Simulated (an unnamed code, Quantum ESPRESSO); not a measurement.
# Charging Zn(0001), 4 layers, one monolayer of F on fcc sites, part 2 of 6

Aim: potential against charge for Zn(0001), 4 layers, one monolayer of F on fcc sites facing a metal electrode, and the capacitance that follows.

Quantum ESPRESSO 7.5; plane-wave DFT, PBE, GBRV ultrasoft pseudopotentials; geometry by the unnamed code with PAW datasets.

So far. Step 2 (Relaxation with the unnamed code): The relaxation lowers the energy by 256 meV an atom. Held were the atoms numbered 1 and 2; the forces quoted are those on the free ones.

## (3) Ground state: charge -0.0184 e

ESM with bc3 puts vacuum below and a metal electrode at the cell's upper end, z = c/2, which holds the counter charge and sets the zero of potential. tot_charge counts missing electrons, so a negative value adds electrons. The energies and forces that the log prints for charged cells are not used here.

Level of this step: plane-wave DFT, PBE, GBRV ultrasoft pseudopotentials (Quantum ESPRESSO 7.5).

q0.in reads:

```
&control
  prefix = 'q0'
  outdir = './out'
  pseudo_dir = './pseudo'
  calculation = 'scf'
  tprnfor = .true.
/
&system
  ibrav = 0
  nat = 5
  ntyp = 2
  ecutwfc = 40
  ecutrho = 200
  occupations = 'smearing'
  smearing = 'mv'
  degauss = 0.02
  assume_isolated = 'esm'
  esm_bc = 'bc3'
  tot_charge = -0.0184
/
&electrons
  conv_thr = 1e-08
  mixing_beta = 0.4
  electron_maxstep = 120
  mixing_mode = 'local-TF'
/
ATOMIC_SPECIES
  Zn  65.3800  zn_pbe_v1.uspp.F.UPF
  F   18.9984  f_pbe_v1.4.uspp.F.UPF
CELL_PARAMETERS angstrom
  2.66000000001928 0.00000000000000 0.00000000000000
  1.33000000000964 2.30362757408330 0.00000000000000
  0.00000000000000 0.00000000000000 25.40544000000000
ATOMIC_POSITIONS crystal
  Zn  0.666666666667 0.666666666667 -0.106471698702
  Zn  -0.000000000000 -0.000000000000 -0.009308256502
  Zn  0.666666666667 0.666666666667 0.086744930044
  Zn  -0.000000000000 -0.000000000000 0.175715513302
  F   0.333333333333 0.333333333333 0.227721320831
K_POINTS automatic
  12 12 1 0 0 0
```

Started as:

```
> OMP_NUM_THREADS=1 mpirun -n 4 pw.x -nk 4 -in q0.in > q0.out
```

Output:

```text
Program PWSCF v.7.5 starts
[citation notice left out]

     Parallel version (MPI & OpenMP), running on       4 processor cores
     Number of MPI processes:                 4
     Threads/MPI process:                     1

     MPI processes distributed on     1 nodes
[...]
Current dimensions of program PWSCF are:
     Max number of different atomic species (ntypx) = 10
     Max number of k-points (npk) =  40000
     Max angular momentum in pseudopotentials (lmaxx) =  4
     Message from routine setup:
     using ibrav=0 with symmetry is DISCOURAGED, use correct ibrav instead

     K-points division:     npool     =       4
     Subspace diagonalization in iterative solution of the eigenvalue problem:
     a serial algorithm will be used

     G-vector sticks info
     --------------------
     sticks:   dense  smooth     PW     G-vecs:    dense   smooth      PW
     Sum         349     283     91                50245    35887    6813

     Using Slab Decomposition

     bravais-lattice index     =            0
     lattice parameter (alat)  =       5.0267  a.u.
     unit-cell volume          =    1050.5512 (a.u.)^3
     number of atoms/cell      =            5
     number of atomic types    =            2
     number of electrons       =        87.02
     number of Kohn-Sham states=           52
     kinetic-energy cutoff     =      40.0000  Ry
     charge density cutoff     =     200.0000  Ry
     scf convergence threshold =      1.0E-08
     mixing beta               =       0.4000
     number of iterations used =            8  local-TF  mixing
     Exchange-correlation=  SLA  PW   PBX  PBC
                           (   1   4   3   4   0   0   0)

     Effective Screening Medium Method
     =================================
     Boundary Conditions: Vacuum-Slab-Metal
     total charge in unit cell        =  -0.0184
     grid points for fit at edges     =        4

     celldm(1)=   5.026671  celldm(2)=   0.000000  celldm(3)=   0.000000
     celldm(4)=   0.000000  celldm(5)=   0.000000  celldm(6)=   0.000000

     crystal axes: (cart. coord. in units of alat)
               a(1) = (   1.000000   0.000000   0.000000 )
               a(2) = (   0.500000   0.866025   0.000000 )
               a(3) = (   0.000000   0.000000   9.550917 )

     reciprocal axes: (cart. coord. in units 2 pi/alat)
               b(1) = (  1.000000 -0.577350  0.000000 )
               b(2) = (  0.000000  1.154701  0.000000 )
               b(3) = (  0.000000  0.000000  0.104702 )

     PseudoPot. # 1 for Zn read from file:
     ./pseudo/zn_pbe_v1.uspp.F.UPF
     Pseudo is Ultrasoft, Zval = 20.0
     Generated by new atomic code, or converted to UPF format
     Using radial grid of  943 points,  6 beta functions with:
                l(1) =   0
                l(2) =   0
                l(3) =   1
                l(4) =   1
                l(5) =   2
                l(6) =   2
     Q(r) pseudized with  8 coefficients,  rinner =    1.100   1.100   1.100
                                                       1.100   1.100

     PseudoPot. # 2 for F  read from file:
     ./pseudo/f_pbe_v1.4.uspp.F.UPF
     Pseudo is Ultrasoft, Zval =  7.0
     Generated by new atomic code, or converted to UPF format
     Using radial grid of  799 points,  4 beta functions with:
                l(1) =   0
                l(2) =   0
                l(3) =   1
                l(4) =   1
     Q(r) pseudized with  8 coefficients,  rinner =    0.950   0.950   0.950

     atomic species   valence    mass     pseudopotential
     Zn               20.00    65.38000     Zn( 1.00)
     F                 7.00    18.99840     F ( 1.00)

      6 Sym. Ops. (no inversion) found

   Cartesian axes

     site n.     atom                  positions (alat units)
         1        Zn     tau(   1) = (   1.0000000   0.5773503  -1.0169024  )
         2        Zn     tau(   2) = (  -0.0000000  -0.0000000  -0.0889024  )
         3        Zn     tau(   3) = (   1.0000000   0.5773503   0.8284937  )
         4        Zn     tau(   4) = (   0.0000000   0.0000000   1.6782443  )
         5        F      tau(   5) = (   0.5000000   0.2886751   2.1749475  )

     number of k points=    19  Marzari-Vanderbilt smearing, width (Ry)=  0.0200
                       cart. coord. in units 2pi/alat
        k(    1) = (   0.0000000   0.0000000   0.0000000), wk =   0.0138889
        k(    2) = (   0.0000000   0.0962250   0.0000000), wk =   0.0833333
        k(    3) = (   0.0000000   0.1924501   0.0000000), wk =   0.0833333
        k(    4) = (   0.0000000   0.2886751   0.0000000), wk =   0.0833333
        k(    5) = (   0.0000000   0.3849002   0.0000000), wk =   0.0833333
        k(    6) = (   0.0000000   0.4811252   0.0000000), wk =   0.0833333
        k(    7) = (   0.0000000  -0.5773503   0.0000000), wk =   0.0416667
        k(    8) = (   0.0833333   0.1443376   0.0000000), wk =   0.0833333
        k(    9) = (   0.0833333   0.2405626   0.0000000), wk =   0.1666667
        k(   10) = (   0.0833333   0.3367877   0.0000000), wk =   0.1666667
[...]
k(   19) = (   0.3333333  -0.5773503   0.0000000), wk =   0.0277778

     Dense  grid:    50245 G-vectors     FFT dimensions: (  24,  24, 225)

     Smooth grid:    35887 G-vectors     FFT dimensions: (  24,  24, 200)

     Initial potential from superposition of free atoms

     starting charge      86.9994, renormalised to      87.0184

     negative rho (up, down):  7.117E-04 0.000E+00
     Starting wfcs are   56 randomized atomic wfcs

     Self-consistent Calculation

     iteration #  1     ecut=    40.00 Ry     beta= 0.40
     Davidson diagonalization with overlap
     c_bands:  4 eigenvalues not converged
     c_bands:  2 eigenvalues not converged
     ethr =  1.00E-02,  avg # of iterations = 11.5

     negative rho (up, down):  7.938E-04 0.000E+00

     total energy              =   -1894.78776434 Ry
     estimated scf accuracy    <       1.18472950 Ry

     iteration #  2     ecut=    40.00 Ry     beta= 0.40
[...]
negative rho (up, down):  6.466E-03 0.000E+00

[...]
total energy              =   -1894.72046297 Ry
     estimated scf accuracy    <       0.64596207 Ry

     iteration #  3     ecut=    40.00 Ry     beta= 0.40
[...]
estimated scf accuracy    <       0.00065462 Ry

     iteration # 12     ecut=    40.00 Ry     beta= 0.40
[...]
negative rho (up, down):  7.019E-03 0.000E+00

[...]
total energy              =   -1894.79260820 Ry
     estimated scf accuracy    <       0.00060511 Ry

     iteration # 13     ecut=    40.00 Ry     beta= 0.40
[...]
c_bands:  1 eigenvalues not converged
[...]
negative rho (up, down):  5.858E-03 0.000E+00

[...]
total energy              =   -1894.80134064 Ry
     estimated scf accuracy    <       0.00023165 Ry

     iteration # 14     ecut=    40.00 Ry     beta= 0.40
[...]
c_bands:  1 eigenvalues not converged
[...]
negative rho (up, down):  3.092E-03 0.000E+00

[...]
total energy              =   -1894.81360911 Ry
     estimated scf accuracy    <       0.00032529 Ry

[...]
iteration # 17     ecut=    40.00 Ry     beta= 0.40
[...]
negative rho (up, down):  8.781E-04 0.000E+00

[...]
total energy              =   -1894.83025763 Ry
     estimated scf accuracy    <       0.00000627 Ry

     iteration # 18     ecut=    40.00 Ry     beta= 0.40
[...]
negative rho (up, down):  8.065E-04 0.000E+00

[...]
total energy              =   -1894.83269690 Ry
     estimated scf accuracy    <       0.00000382 Ry

     iteration # 19     ecut=    40.00 Ry     beta= 0.40
[...]
negative rho (up, down):  6.567E-04 0.000E+00

[...]
total energy              =   -1894.83710253 Ry
     estimated scf accuracy    <       0.00000089 Ry

     iteration # 20     ecut=    40.00 Ry     beta= 0.40
[...]
negative rho (up, down):  6.325E-04 0.000E+00

[...]
total energy              =   -1894.83836717 Ry
     estimated scf accuracy    <       0.00000021 Ry

     iteration # 21     ecut=    40.00 Ry     beta= 0.40
[...]
c_bands:  1 eigenvalues not converged
[...]
negative rho (up, down):  6.125E-04 0.000E+00

[...]
total energy              =   -1894.83884724 Ry
     estimated scf accuracy    <       0.00000016 Ry

     iteration # 22     ecut=    40.00 Ry     beta= 0.40
[...]
negative rho (up, down):  5.999E-04 0.000E+00

[...]
total energy              =   -1894.83947614 Ry
     estimated scf accuracy    <       0.00000012 Ry

     iteration # 23     ecut=    40.00 Ry     beta= 0.40
[...]
negative rho (up, down):  5.919E-04 0.000E+00

[...]
total energy              =   -1894.83962140 Ry
     estimated scf accuracy    <       0.00000005 Ry

     iteration # 24     ecut=    40.00 Ry     beta= 0.40
[...]
negative rho (up, down):  5.955E-04 0.000E+00

[...]
End of self-consistent calculation

          k = 0.0000 0.0000 0.0000 (  4417 PWs)   bands (ev):

  -130.3509-130.3105-130.0469-129.8818 -84.4949 -84.4897 -84.4897 -84.4588
   -84.4471 -84.4471 -84.2117 -84.1763 -84.1763 -84.0799 -84.0799 -83.9879
   -27.9731 -14.0500 -13.1762 -12.5108 -12.2329 -11.5374 -11.4139 -11.4139
   -11.3597 -11.3597 -11.3329 -11.3329 -11.2517 -11.0768 -11.0768 -10.9449
   -10.9449 -10.8309 -10.8309 -10.6130 -10.6130 -10.5974 -10.5974 -10.2584
    -8.8974  -7.0157  -6.9487  -6.9487  -3.8646  -1.0483  -0.0310   0.5770
     1.2648   2.4458   2.7445   4.4338

          k = 0.0000 0.0962 0.0000 (  4421 PWs)   bands (ev):

  -130.3508-130.3103-130.0468-129.8817 -84.4947 -84.4916 -84.4902 -84.4587
   -84.4491 -84.4476 -84.2115 -84.1783 -84.1768 -84.0819 -84.0805 -83.9876
   -27.9270 -13.8548 -13.0002 -12.3931 -12.1228 -11.5462 -11.4412 -11.3887
   -11.3703 -11.3672 -11.3146 -11.2877 -11.2802 -11.1033 -11.0358 -10.9995
   -10.9557 -10.9090 -10.8361 -10.6646 -10.6226 -10.6210 -10.6033 -10.0843
    -8.7869  -7.1877  -6.9779  -6.7795  -3.6638  -0.8292   0.1725   0.7834
     1.4723   2.6357   2.9613   4.6289

          k = 0.0000 0.1925 0.0000 (  4433 PWs)   bands (ev):

  -130.3503-130.3098-130.0463-129.8811 -84.4969 -84.4941 -84.4916 -84.4581
   -84.4543 -84.4490 -84.2110 -84.1835 -84.1782 -84.0874 -84.0819 -83.9870
   -27.7989 -13.3002 -12.5285 -12.1131 -11.8590 -11.6163 -11.4962 -11.4322
   -11.4191 -11.3361 -11.2426 -11.2422 -11.1995 -11.1649 -11.1184 -11.0029
   -10.9289 -10.9049 -10.8369 -10.7663 -10.6413 -10.6189 -10.5819  -9.7937
    -8.4828  -7.6557  -7.0592  -6.1443  -3.0959  -0.2186   0.7746   1.3894
     2.0853   3.1959   3.5928   5.1925

          k = 0.0000 0.2887 0.0000 (  4465 PWs)   bands (ev):

  -130.3496-130.3091-130.0456-129.8805 -84.5041 -84.4935 -84.4932 -84.4614
   -84.4574 -84.4509 -84.2102 -84.1906 -84.1801 -84.0949 -84.0838 -83.9862
   -27.6186 -12.5828 -12.0922 -11.9542 -11.7078 -11.6379 -11.5764 -11.4471
   -11.4043 -11.3052 -11.1986 -11.1561 -11.0698 -11.0221 -10.9920 -10.9664
   -10.9526 -10.8695 -10.7979 -10.6968 -10.6439 -10.6260 -10.3988  -9.4467
    -8.3174  -7.5835  -7.1749  -5.1917  -2.1883   0.7172   1.7604   2.3666
     3.0617   3.2962   4.0987   4.3220

          k = 0.0000 0.3849 0.0000 (  4489 PWs)   bands (ev):

  -130.3489-130.3085-130.0450-129.8798 -84.5113 -84.4953 -84.4924 -84.4685
   -84.4567 -84.4528 -84.2095 -84.1978 -84.1820 -84.1024 -84.0858 -83.9853
   -27.4315 -12.2889 -12.0678 -11.9984 -11.7849 -11.6968 -11.6077 -11.4665
   -11.3019 -11.2446 -11.1939 -11.0252 -10.9876 -10.8734 -10.8438 -10.8214
   -10.7809 -10.7133 -10.6622 -10.5269 -10.5079 -10.4373  -9.7456  -8.9479
    -8.0903  -7.2985  -6.5867  -3.9806  -0.9913   0.0145   1.0465   1.8824
     2.9558   3.2071   3.7463   4.4826

          k = 0.0000 0.4811 0.0000 (  4496 PWs)   bands (ev):

  -130.3484-130.3080-130.0445-129.8793 -84.5165 -84.4967 -84.4919 -84.4737
   -84.4562 -84.4541 -84.2089 -84.2030 -84.1833 -84.1079 -84.0872 -83.9847
   -27.2897 -12.3123 -12.1331 -12.0608 -11.8737 -11.7846 -11.6817 -11.5552
   -11.3210 -11.2364 -11.2068 -11.0436 -10.9052 -10.8635 -10.7314 -10.6905
   -10.6815 -10.6591 -10.6343 -10.3900 -10.3639  -9.8435  -8.8405  -8.0186
    -7.3964  -6.8733  -5.1459  -3.2374  -2.2036  -1.8029  -0.1240   0.6828
     2.3952   3.7142   4.8875   5.4438

[...]
the Fermi energy is    -3.5210 ev

!    total energy              =   -1894.83935674 Ry
     estimated scf accuracy    <          9.4E-09 Ry
     smearing contrib. (-TS)   =      -0.00063862 Ry
     internal energy E=F+TS    =   -1894.83871811 Ry

     The total energy is F=E-TS. E is the sum of the following terms:
     one-electron contribution = -160889.31746261 Ry
     hartree contribution      =   80426.17721728 Ry
     xc contribution           =    -178.20541242 Ry
     ewald contribution        =   78746.50693963 Ry

     convergence has been achieved in  24 iterations

     Forces acting on atoms (cartesian axes, Ry/au):

     atom    1 type  1   force =     0.00000000    0.00000000   -0.00213039
     atom    2 type  1   force =    -0.00000000   -0.00000000    0.00173930
     atom    3 type  1   force =     0.00000000    0.00000000    0.00047078
     atom    4 type  1   force =    -0.00000000   -0.00000000   -0.00922592
     atom    5 type  2   force =    -0.00000000   -0.00000000    0.00910335

     Total force =     0.013258     Total SCF correction =     0.000816

[...]
=------------------------------------------------------------------------------=
   JOB DONE.
=------------------------------------------------------------------------------=
[...]
```

Read from the output:

```
Fermi energy                                                   : -3.521 eV
vacuum line at the lower end of the cell, over the Fermi level : 3.917 eV
slope of the potential above                                   : -0.5438 eV/Å
vacuum line at the upper end of the cell, over the Fermi level : 3.521 eV
```

The potential energy, planar mean oscillates, so the rows of the table below give means over windows of 1 Å about each position, cut where the curve ends. Its maxima inside the range that stand out by 2 % of the span (Å: eV): -1.5: 0.481, 1.0: 0.325, 3.4: -0.451, 5.3: -4.35, 7.1: 6.41. Its minima: -2.7: -15.2, -0.2: -15.6, 2.3: -15.6, 4.5: -15.9, 5.8: -7.91.

Electrostatic potential energy of an electron; zero at the Fermi level. Table of potential energy, planar mean by z; means over each step:

| z (Å) | potential energy, planar mean (eV) |
| --- | --- |
| -12 | 3.92 |
| -11 | 3.92 |
| -10 | 3.92 |
| -9 | 3.92 |
| -8 | 3.92 |
| -7 | 3.92 |
| -6 | 3.90 |
| -5 | 3.75 |
| -4 | 1.83 |
| -3 | -10.9 |
| -2 | -5.22 |
| -1 | -4.46 |
| 0 | -11.9 |
| 1 | -1.04 |
| 2 | -12.2 |
| 3 | -4.40 |
| 4 | -9.26 |
| 5 | -9.34 |
| 6 | -2.71 |
| 7 | 6.20 |
| 8 | 6.07 |
| 9 | 5.53 |
| 10 | 4.99 |
| 11 | 4.45 |
| 12 | 3.90 |

The run needed 24 iterations to bring the estimated error under 1e-08 Ry.

Inside the slab this potential holds the local part of the pseudopotentials, which can be repulsive at the nuclei; only its value in the vacuum has a meaning of its own.

Gauss's law asks for a slope of 180.95 q/A = -0.543 eV/Å in the gap; the run gives -0.544.

## (4) Self-consistent run: charge -0.0092 e

The charge is stepped; where the run before has converged, its density is the start.

q1.in is the input of step 3 with these lines changed:

```diff
@@ -1,3 +1,3 @@
 &control
-  prefix = 'q0'
+  prefix = 'q1'
   outdir = './out'
@@ -18,3 +18,3 @@
   esm_bc = 'bc3'
-  tot_charge = -0.0184
+  tot_charge = -0.0092
 /
@@ -25,2 +25,3 @@
   mixing_mode = 'local-TF'
+  startingpot = 'file'
 /
```

Started as:

```
> cp -r out/q0.save out/q1.save
> OMP_NUM_THREADS=1 mpirun -n 4 pw.x -nk 4 -in q1.in > q1.out
```

Output:

```text
[banner, memory and clock lines left out]
Program PWSCF v.7.5 starts
[...]
Message from routine setup:
[...]
number of electrons       =        87.01
     number of Kohn-Sham states=           52
     kinetic-energy cutoff     =      40.0000  Ry
     charge density cutoff     =     200.0000  Ry
[...]
number of k points=    19  Marzari-Vanderbilt smearing, width (Ry)=  0.0200
[...]
Dense  grid:    50245 G-vectors     FFT dimensions: (  24,  24, 225)
[...]
The initial density is read from file :
[...]
negative rho (up, down):  5.954E-04 0.000E+00
     Starting wfcs are   56 randomized atomic wfcs
[...]
negative rho (up, down):  6.425E-04 0.000E+00
[...]
estimated scf accuracy    <       0.11920878 Ry
[...]
negative rho (up, down):  1.030E-03 0.000E+00
[...]
estimated scf accuracy    <       0.06432240 Ry
[...]
negative rho (up, down):  9.647E-04 0.000E+00
[...]
estimated scf accuracy    <       0.00238335 Ry
[...]
negative rho (up, down):  5.783E-04 0.000E+00
[...]
estimated scf accuracy    <       0.00135385 Ry
[...]
negative rho (up, down):  1.586E-04 0.000E+00
[...]
estimated scf accuracy    <       0.00116834 Ry
[...]
negative rho (up, down):  1.432E-04 0.000E+00
[...]
estimated scf accuracy    <       0.00036304 Ry
[...]
negative rho (up, down):  1.509E-04 0.000E+00
[...]
estimated scf accuracy    <       0.00011379 Ry
[...]
negative rho (up, down):  1.707E-04 0.000E+00
[...]
estimated scf accuracy    <       0.00001807 Ry
[...]
negative rho (up, down):  2.421E-04 0.000E+00
[...]
estimated scf accuracy    <       0.00002818 Ry
[...]
negative rho (up, down):  3.246E-04 0.000E+00
[...]
estimated scf accuracy    <       0.00000860 Ry
[...]
negative rho (up, down):  4.023E-04 0.000E+00
[...]
estimated scf accuracy    <       0.00000247 Ry
[...]
negative rho (up, down):  5.101E-04 0.000E+00
[...]
estimated scf accuracy    <       0.00000133 Ry
[...]
negative rho (up, down):  5.712E-04 0.000E+00
[...]
estimated scf accuracy    <       0.00000055 Ry
[...]
negative rho (up, down):  5.792E-04 0.000E+00
[...]
estimated scf accuracy    <       0.00000015 Ry
[...]
negative rho (up, down):  5.873E-04 0.000E+00
[...]
estimated scf accuracy    <       0.00000010 Ry
[...]
negative rho (up, down):  5.940E-04 0.000E+00
[...]
estimated scf accuracy    <       0.00000003 Ry
[...]
negative rho (up, down):  5.950E-04 0.000E+00
[...]
estimated scf accuracy    <       0.00000002 Ry
[...]
negative rho (up, down):  6.019E-04 0.000E+00
[...]
the Fermi energy is    -5.3292 ev
!    total energy              =   -1894.83636144 Ry
     estimated scf accuracy    <          3.2E-09 Ry
     smearing contrib. (-TS)   =      -0.00066964 Ry
     internal energy E=F+TS    =   -1894.83569180 Ry
[...]
one-electron contribution = -160877.80564753 Ry
     hartree contribution      =   80414.66019021 Ry
     xc contribution           =    -178.19717411 Ry
     ewald contribution        =   78746.50693963 Ry
     convergence has been achieved in  18 iterations
[...]
Total force =     0.008500     Total SCF correction =     0.000867
[...]
```

Read from the output:

* Fermi energy: -5.329 eV
* vacuum line at the lower end of the cell, over the Fermi level: 3.911 eV
* slope of the potential above: -0.2719 eV/Å
* vacuum line at the upper end of the cell, over the Fermi level: 5.329 eV

The electrode's potential over the Fermi level goes from 3.521 to 5.329 eV, the far face's from 3.917 to 3.911 eV.

[end of part 2 of 6]

[Logs are printed without paths, hosts, clocks, repeated set-up lines and the standing remarks that a program may print on its own settings, such as how far it seeks lower states.]

[Hosts, paths, dates, database ids (printed as entryN), source tags and the programs' standing remarks are cut or masked in the printed files.]

[Maps of the electrostatic potential energy from the unnamed code leave out the sawtooth potential of an applied field or a dipole correction, so their vacuum need not be flat; planar profiles and work functions include it.]
